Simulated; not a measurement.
# How fast states decay through TiCdS3, part 3 of 3

A new crystal, TiCdS3: structure, gap and complex bands. It is built by putting S for O in the TiCdO3 structure of space group R-3, with the volume rescaled by atomic radii. The parent structure comes from the Materials Project.

PBE DFT, plane waves, PAW files (the session's first sound run).

So far, gap on path (eV): step 3 (band edges, PBE) 0.964; step 6 (PBEsol) 0.907.

The structure was built from a prototype and need not be the compound's stable phase.

## Step 7: Complex bands at another level

This step: PBEsol DFT, plane waves, PAW files; complex bands by layer matching along the plane's normal.

The complex bands at that level, over its own gap, at (0, 0) and (0.2552, -0.2812).

input.yaml

```yaml
crystal:
  lattice:
    - [6.36751364, 0.0, 0.0]
    - [3.18375682, 5.514428571, 0.0]
    - [3.18375682, -1.838142857, 5.905899121]
  atoms:
    - { symbol: Ti, position: [0.6909587068, 0.1545206466, 0.4635619398] }
    - { symbol: Ti, position: [0.3090412932, 0.8454793534, 0.5364380602] }
    - { symbol: Cd, position: [0.2707594706, 0.3646202647, 0.0938607941] }
    - { symbol: Cd, position: [0.7292405294, 0.6353797353, 0.9061392059] }
    - { symbol: S, position: [0.2237686102, 0.5659324074, 0.7346445236] }
    - { symbol: S, position: [0.4756544588, 0.9584131338, 0.7346445236] }
    - { symbol: S, position: [0.8312878838, 0.2102989824, 0.7346445236] }
    - { symbol: S, position: [0.7762313898, 0.4340675926, 0.2653554764] }
    - { symbol: S, position: [0.1687121162, 0.7897010176, 0.2653554764] }
    - { symbol: S, position: [0.5243455412, 0.0415868662, 0.2653554764] }
kpoints:
  mp_grid: { grid: [6, 6, 6] }
scf:
  occupations: { method: fixed }
hamiltonian:
  xc: pbesol
output:
  eigenvalues: true
  transmission:
    leads: [[0, 0]]
    kpoints: [[0.0, 0.0], [0.2552, -0.2812]]
    e_range: [-1.0, 1.91]
    de: 0.07
```

Launch:

```console
$ dft run input.yaml --threads 2 --pin off --max-ram 4096MiB --backend cpu --events-out ev --progress --plain --runs-dir out
```

Numbers of over 12 decimals in the logs are rounded to 6 here.

The program printed:

```text
[...]
Crystal: 10 atoms, lattice volume = 207.375 Å³
Basis set: ecut = 420 eV, 4111 PW (Γ)
Bands: 60, of which v1, the nominal top of the filled ones, is band 50 counted from 1 (49 counted from 0)
Symmetry: 6 space group operations
[...]
k-points: 40 of 216
[...]
SCF iter   1: F=—  HF=-26634.959591 eV  |F-HF|=—  |Δ(HF+E_count)|=         —  Δρ=6.53e-3  dr2=1.36e-1  ethr=1.77e-3  ⟨swp⟩=5.0  Hψ=7239  notcnv=0  defer=281
[...]
SCF iter   8: F=-26634.935435 eV  HF=-26634.935435 eV  |F-HF|=1.66e-8  |Δ(HF+E_count)|=   4.81e-7  Δρ=4.48e-6  dr2=5.91e-8  ethr=1.00e-10  ⟨swp⟩=7.9  Hψ=8945  notcnv=0
SCF 1 converged in 8 iterations: F = -26634.935435 eV  dr2 = 5.91e-8
[...]
transmission: 8 of 16 steps passed
transmission: 16 of 16 steps passed
SCF converged after 8 iterations
Free energy (F): -26634.935435 eV
[...]
Internal energy: -26634.935435 eV  (E = F + TS)
E sigma→0 (E₀):  -26634.935435 eV
Fermi energy:    7.452338 eV
[...]
--- Band table (eV; the first three rows and the last of 40) ---
  k-point 0: bands = [... 46 lower, 6.9345, 7.3659, 7.4112, 7.4112, 8.7152, 9.0399, 9.0540, 9.0540, ... 6 higher]
  k-point 1: bands = [... 46 lower, 6.8969, 6.8969, 7.4523, 7.4523, 8.7644, 8.9509, 8.9509, 9.0576, ... 6 higher]
  k-point 2: bands = [... 46 lower, 6.8223, 6.8223, 7.4146, 7.4146, 8.7869, 8.9005, 8.9005, 8.9972, ... 6 higher]
  k-point 39: bands = [... 46 lower, 6.5582, 6.7167, 6.8903, 6.9696, 8.5025, 8.7990, 8.8925, 9.0004, ... 6 higher]
--- Transmission ---
  basis      : 313 plane waves across, 8 finite elements along
  points     : 2, as listed
[...]
crystal 0  : Cd2S6Ti2, at the sites [0, 0], period 5.9059 Å: whole cells are its period
[...]
channels       : 0.000000e0 a spin
[...]
slowest decay  : 0.1376 /Å at (0.0000, 0.0000)
```

It took 80 s on 2 threads of Arm Neoverse V1, shared host; peak memory 1.3 GiB; 2.7 min of CPU time.

This step gave:

- level to which the leads are filled: 0.4670 eV from the Fermi level
- decay constant at the filling level, zone centre: 0.1376 Å⁻¹
- decay constant at the filling level, slowest listed point: 0.1376 Å⁻¹

K parallel (0, 0); values up to 1.5 1/Å, a degenerate pair printed once or twice; energies at which all values exceed this have no row. Im kz of the slowest decaying states against energy, zero at the highest filled level on the SCF mesh:

```csv
energy (eV),decay 1 (Å⁻¹),decay 2 (Å⁻¹),decay 3 (Å⁻¹),decay 4 (Å⁻¹)
-1.00,0.203,0.273,0.327,0.516
-0.86,0.174,0.310,0.345,0.467
-0.72,0.0796,0.360,0.369,1.10
-0.58,0.332,0.373,1.08,1.11
-0.44,0.164,0.363,0.384,1.06
-0.30,0.190,0.309,0.394,0.491
-0.16,0.163,0.164,0.402,0.673
-0.02,0.0543,0.408,0.810,1.00
0.12,0.0925,0.180,0.414,0.816
0.26,0.115,0.234,0.418,0.815
0.40,0.131,0.264,0.421,0.810
0.61,0.147,0.289,0.424,0.795
0.75,0.152,0.295,0.425,0.781
0.89,0.152,0.294,0.426,0.766
1.03,0.145,0.284,0.429,0.675
1.17,0.120,0.261,0.379,0.511
1.31,0.214,0.346,0.439,0.714
1.45,0.133,0.217,0.465,0.604
1.59,0.230,0.594,0.627,0.679
1.73,0.0919,0.193,0.265,0.573
1.87,0.246,0.247,0.545,0.648
```

K parallel (0, 0). The Re kz of states that move upwards by energy, zero at the highest filled level on the SCF mesh:

```csv
energy (eV),channel 1 (Å⁻¹),channel 2 (Å⁻¹),channel 3 (Å⁻¹),channel 4 (Å⁻¹)
-1.00,-0.250,-,-,-
-0.79,-0.209,-,-,-
-0.58,-0.246,-0.246,-0.167,-
-0.37,-0.121,-,-,-
-0.16,-0.0589,-,-,-
-0.02,-0.316,-0.316,0.104,0.104
0.05,-,-,-,-
0.26,-,-,-,-
0.40,-,-,-,-
0.61,-,-,-,-
0.82,-,-,-,-
1.03,-,-,-,-
1.24,-,-,-,-
1.45,-0.297,-0.297,0.378,0.378
1.66,-,-,-,-
1.87,0.121,0.121,-,-
```

K parallel (0.2552, -0.2812); values up to 1.5 1/Å, a degenerate pair printed once or twice; energies at which all values exceed this have no row. Im kz of the slowest decaying states against energy, zero at the highest filled level on the SCF mesh:

```csv
energy (eV),decay 1 (Å⁻¹),decay 2 (Å⁻¹),decay 3 (Å⁻¹),decay 4 (Å⁻¹)
-1.00,0.0199,0.0346,0.0507,0.0578
-0.86,0.0198,0.0319,0.0852,0.121
-0.72,0.0660,0.0845,0.115,0.352
-0.58,0.0103,0.0255,0.0615,0.0764
-0.44,0.0117,0.0609,0.204,0.290
-0.30,0.0408,0.0756,0.122,0.132
-0.16,0.122,0.150,0.166,0.238
-0.02,0.159,0.175,0.193,0.296
0.12,0.184,0.192,0.211,0.332
0.26,0.201,0.202,0.224,0.358
0.40,0.205,0.211,0.232,0.376
0.61,0.196,0.217,0.235,0.376
0.75,0.170,0.212,0.229,0.372
0.89,0.0914,0.196,0.215,0.370
1.03,0.162,0.185,0.396,0.405
1.17,0.0481,0.149,0.373,0.374
1.31,0.106,0.110,0.294,0.354
1.45,0.206,0.313,0.340,0.516
1.59,0.0427,0.0791,0.284,0.368
1.73,0.155,0.181,0.387,0.418
1.87,0.116,0.178,0.402,0.425
```

K parallel (0.2552, -0.2812). Re kz of states that move upwards against energy, zero at the highest filled level on the SCF mesh:

```csv
energy (eV),channel 1 (Å⁻¹),channel 2 (Å⁻¹),channel 3 (Å⁻¹)
-1.00,0.00325,-,-
-0.93,-0.480,-,-
-0.79,0.437,-,-
-0.72,-0.485,-0.196,0.239
-0.58,-0.362,-,-
-0.51,-0.416,-0.304,-
-0.44,-0.372,-0.238,-
-0.30,-,-,-
-0.23,-,-,-
-0.09,-,-,-
-0.02,-,-,-
0.12,-,-,-
0.19,-,-,-
0.26,-,-,-
0.40,-,-,-
0.47,-,-,-
0.61,-,-,-
0.68,-,-,-
0.75,-,-,-
0.89,-,-,-
0.96,0.0509,-,-
1.10,0.226,-,-
1.17,0.344,-,-
1.31,-0.199,-,-
1.38,-0.111,0.210,-
1.45,-0.114,0.199,0.309
1.59,0.515,-,-
1.66,-0.463,0.412,-
1.80,-0.0410,0.526,-
1.87,-0.465,0.212,-
```

At the listed wavevectors the last open channel is at -0.02 eV and the next at +0.96 eV on the grid. At +0.47 eV, the grid energy nearest the filling level (the middle of the gap on the SCF mesh), the slowest state at the listed wavevectors decays with κ = 0.138 Å⁻¹, its amplitude falling by e over 7.3 Å; the first such run, plane (001), gave 0.141 Å⁻¹.

## Step 8: A check of the settings

This step: PBE DFT, plane waves, PAW files; complex bands by layer matching along the plane's normal; changed: output.transmission.e_range = [-3, 3], output.transmission.de = 0.02, output.transmission.temperature = 400.0.

This run repeats an earlier one, its twin (the complex run, plane (001)), with three settings changed (output.transmission.e_range, output.transmission.de, output.transmission.temperature; files written aside). It is meant to test what the energy window and step decide and how the leads' temperature enters. Where the input is shown as a difference, that is against the step before, not the twin.

Edit input.yaml of step 7 so:

```diff
@@ -21,3 +21,3 @@
 hamiltonian:
-  xc: pbesol
+  xc: pbe
 output:
@@ -26,4 +26,5 @@
     leads: [[0, 0]]
-    kpoints: [[0.0, 0.0], [0.2552, -0.2812]]
-    e_range: [-1.0, 1.91]
-    de: 0.07
+    kpoints: [[0.0, 0.0], [0.2552, -0.276]]
+    e_range: [-3, 3]
+    de: 0.02
+    temperature: 400.0
```

The program printed:

```text
[...]
Crystal: 10 atoms, lattice volume = 207.375 Å³
Basis set: ecut = 420 eV, 4111 PW (Γ)
Bands: 60, of which v1, the nominal top of the filled ones, is band 50 counted from 1 (49 counted from 0)
Symmetry: 6 space group operations
[...]
k-points: 40 of 216
[...]
SCF iter   1: F=—  HF=-26930.031599 eV  |F-HF|=—  |Δ(HF+E_count)|=         —  Δρ=2.61e-3  dr2=2.22e-2  ethr=1.77e-3  ⟨swp⟩=5.0  Hψ=7232  notcnv=0  defer=277
[...]
SCF iter   8: F=-26930.031906 eV  HF=-26930.031906 eV  |F-HF|=4.92e-9  |Δ(HF+E_count)|=   4.79e-7  Δρ=3.66e-6  dr2=3.96e-8  ethr=1.00e-10  ⟨swp⟩=9.8  Hψ=8465  notcnv=0
SCF 1 converged in 8 iterations: F = -26930.031906 eV  dr2 = 3.96e-8
[...]
transmission: 8 of 16 steps passed
transmission: 16 of 16 steps passed
Second SCF, for the conductance: iteration 1, dr2 3.587e-8 eV
Second SCF, for the conductance: iteration 2, dr2 1.455e-8 eV
transmission: 8 of 16 steps passed
transmission: 16 of 16 steps passed
SCF converged after 8 iterations
Free energy (F): -26930.031906 eV
[...]
Internal energy: -26930.031906 eV  (E = F + TS)
E sigma→0 (E₀):  -26930.031906 eV
Fermi energy:    7.538395 eV
[...]
--- Band table (eV; the first three rows and the last of 40) ---
  k-point 0: bands = [... 46 lower, 7.0341, 7.4565, 7.4984, 7.4984, 8.8489, 9.1605, 9.1713, 9.1713, ... 6 higher]
  k-point 1: bands = [... 46 lower, 6.9924, 6.9924, 7.5384, 7.5384, 8.8934, 9.0745, 9.0745, 9.1794, ... 6 higher]
  k-point 2: bands = [... 46 lower, 6.9176, 6.9176, 7.5009, 7.5009, 8.9156, 9.0269, 9.0269, 9.1240, ... 6 higher]
  k-point 39: bands = [... 46 lower, 6.6662, 6.8129, 6.9910, 7.0683, 8.6414, 8.9255, 9.0120, 9.1268, ... 6 higher]
--- Transmission ---
  basis      : 313 plane waves across, 8 finite elements along
  points     : 2, as listed
  filling    : by a second SCF (2 iterations) under fermi_dirac of width 0.034469 eV on a mesh of 6 x 6 x 24, whose Fermi level is 8.024265 eV
[...]
crystal 0  : Cd2S6Ti2, at the sites [0, 0], period 5.9059 Å: whole cells are its period
[...]
channels       : 0.000000e0 a spin
    conductance    : 3.7706e8 S/m² at 400 K; may be off by some 0.0 % by where its bands' edges are placed
    slowest decay  : 0.1419 /Å at (0.0000, 0.0000)
```

Elapsed: 38 min, on 2 threads; peak memory 2.5 GiB; 63 min of CPU time.

Numbers from this step:

```yaml
free_energy: -26930.0319 eV
fermi_energy: 7.538 eV
gap_on_the_k_mesh: 0.9883 eV
level_to_which_the_leads_are_filled: 0 eV from the Fermi level
decay_constant_at_the_filling_level_zone_centre: 0.1419 Å⁻¹
decay_constant_at_the_filling_level_slowest_listed_point: 0.1419 Å⁻¹
```

K parallel (0, 0); values up to 1.5 1/Å, a degenerate pair printed once or twice; energies at which all values exceed this have no row. Table of Im kz of the slowest decaying states by energy, zero at the Fermi level of the second SCF:

```csv
energy (eV),decay 1 (Å⁻¹),decay 2 (Å⁻¹),decay 3 (Å⁻¹),decay 4 (Å⁻¹)
-3.006,0.208,0.522,1.18,1.36
-2.506,0.0808,0.205,0.428,1.17
-2.006,0.0222,0.184,0.199,0.553
-1.506,0.210,0.278,0.325,0.523
-1.006,0.348,0.382,1.08,1.09
-0.506,0.0536,0.414,0.815,1.02
-0.006,0.142,0.282,0.430,0.808
0.494,0.157,0.300,0.435,0.759
0.994,0.0685,0.151,0.225,0.468
1.494,0.131,0.269,0.542,0.642
1.994,0.267,0.360,0.400,0.466
2.494,0.173,0.338,0.356,0.427
```

K parallel (0, 0). Re kz of states that move upwards against energy, zero at the Fermi level of the second SCF:

```csv
energy (eV),channel 1 (Å⁻¹),channel 2 (Å⁻¹),channel 3 (Å⁻¹),channel 4 (Å⁻¹),channel 5 (Å⁻¹)
-3.406,-0.509,-0.0394,-,-,-
-3.206,-0.470,-,-,-,-
-3.006,-0.430,0.0360,0.0846,-,-
-2.806,-0.384,0.132,0.258,-,-
-2.606,0.385,-,-,-,-
-2.406,-,-,-,-,-
-2.206,-0.279,-0.279,0.478,0.478,-
-2.006,-0.442,-,-,-,-
-1.806,-0.332,-,-,-,-
-1.606,-0.281,-,-,-,-
-1.406,-0.240,-,-,-,-
-1.206,-0.200,-,-,-,-
-1.006,-0.159,-0.0982,-0.0982,-,-
-0.806,-0.112,-,-,-,-
-0.606,-0.0429,-,-,-,-
-0.406,-,-,-,-,-
-0.206,-,-,-,-,-
-0.006,-,-,-,-,-
0.194,-,-,-,-,-
0.394,-,-,-,-,-
0.594,-,-,-,-,-
0.794,-,-,-,-,-
0.994,-,-,-,-,-
1.194,-,-,-,-,-
1.394,0.0948,0.0948,-,-,-
1.594,-,-,-,-,-
```

K parallel (0.2552, -0.276); values up to 1.5 1/Å, a degenerate pair printed once or twice; energies at which all values exceed this have no row. Table of Im kz of the slowest decaying states by energy, zero at the Fermi level of the second SCF:

```csv
energy (eV),decay 1 (Å⁻¹),decay 2 (Å⁻¹),decay 3 (Å⁻¹),decay 4 (Å⁻¹)
-3.2459,0.0958,0.178,0.237,0.247
-3.0059,0.0556,0.0781,0.137,0.205
-2.7459,0.00131,0.0917,0.118,0.189
-2.5059,0.229,0.238,0.271,0.316
-2.2459,0.0514,0.202,0.257,0.264
-2.0059,0.123,0.196,0.235,0.271
-1.7459,0.0279,0.0502,0.133,0.264
-1.5059,0.0368,0.0374,0.0496,0.206
-1.2459,0.0299,0.0370,0.0674,0.0777
-1.0059,0.0387,0.0840,0.125,0.252
-0.7459,0.0693,0.112,0.139,0.162
-0.5059,0.160,0.179,0.197,0.300
-0.2459,0.202,0.206,0.228,0.361
-0.0059,0.213,0.221,0.242,0.384
0.2541,0.192,0.222,0.242,0.381
0.4941,0.197,0.218,0.383,0.416
0.7541,0.150,0.362,0.371,0.403
0.9941,0.202,0.318,0.342,0.517
1.2541,0.161,0.188,0.400,0.419
1.4941,0.142,0.184,0.212,0.421
1.7541,0.195,0.283,0.344,0.371
1.9941,0.197,0.311,0.340,0.391
2.2541,0.116,0.280,0.282,0.349
2.4941,0.179,0.374,0.392,0.433
```

K parallel (0.2552, -0.276). Table of Re kz of states that move upwards by energy, zero at the Fermi level of the second SCF:

```csv
energy (eV),channel 1 (Å⁻¹),channel 2 (Å⁻¹),channel 3 (Å⁻¹),channel 4 (Å⁻¹)
-3.2459,-0.337,-0.128,-,-
-3.0059,0.165,-,-,-
-2.7459,0.383,-,-,-
-2.5059,-0.439,-0.0769,0.323,-
-2.2459,-0.365,-0.0103,-,-
-2.0059,-0.294,0.0444,0.431,-
-1.7459,-0.375,0.127,-,-
-1.5059,-0.492,-0.0673,-,-
-1.2459,0.468,-,-,-
-1.0059,-0.428,-0.327,-,-
-0.7459,-,-,-,-
-0.5059,-,-,-,-
-0.2459,-,-,-,-
-0.0059,-,-,-,-
0.2541,-,-,-,-
0.4941,-0.0376,-,-,-
0.7541,-0.341,0.371,-,-
0.9941,-0.131,0.191,0.308,-
1.2541,-0.395,0.456,-,-
1.4941,0.423,-,-,-
1.7541,-,-,-,-
1.9941,-,-,-,-
2.2541,-,-,-,-
2.4941,-0.206,0.318,-,-
```

The filling level or the zero moved, so the decay constant is read at -0.01 eV here and at +0.47 eV in the twin, and the two can't be compared directly.

## Step 9: What came out

```yaml
band_gap: 0.964 eV
least_decay_constant_at_mid_gap_normal_to_001: 0.141 Å⁻¹
least_decay_constant_on_a_mesh_normal_to_001: 0.142 Å⁻¹
least_decay_constant_pbesol: 0.138 Å⁻¹
```

With PBE, the slowest decay at the wavevectors tried is κ = 0.141 Å⁻¹, normal to (001). Through such a film the transmission near mid-gap falls as exp(−2κd), a factor of ten every 8.2 Å. A free electron under a barrier of half the gap would need a mass of 0.16 mₑ to decay at this rate. With PBEsol the gap goes from 0.964 to 0.907 eV and the decay constant, over the first 2 listed wavevectors (which shift with the band edges), from 0.141 to 0.138 Å⁻¹. The compound is made up by substitution; its stability against other phases and against distortions of the cell's symmetry was not tested. A semilocal functional narrows gaps, so real decay constants are likely larger.

[Logs are printed without paths, hosts, clocks, repeated set-up lines and the standing remarks that a program may print on its own settings, such as how far it seeks lower states.]

[Hosts, paths, dates, database ids (printed as entryN), source tags and the programs' standing remarks are cut or masked in the printed files.]

[New means built here by substitution; the compound itself may be known and measured.]
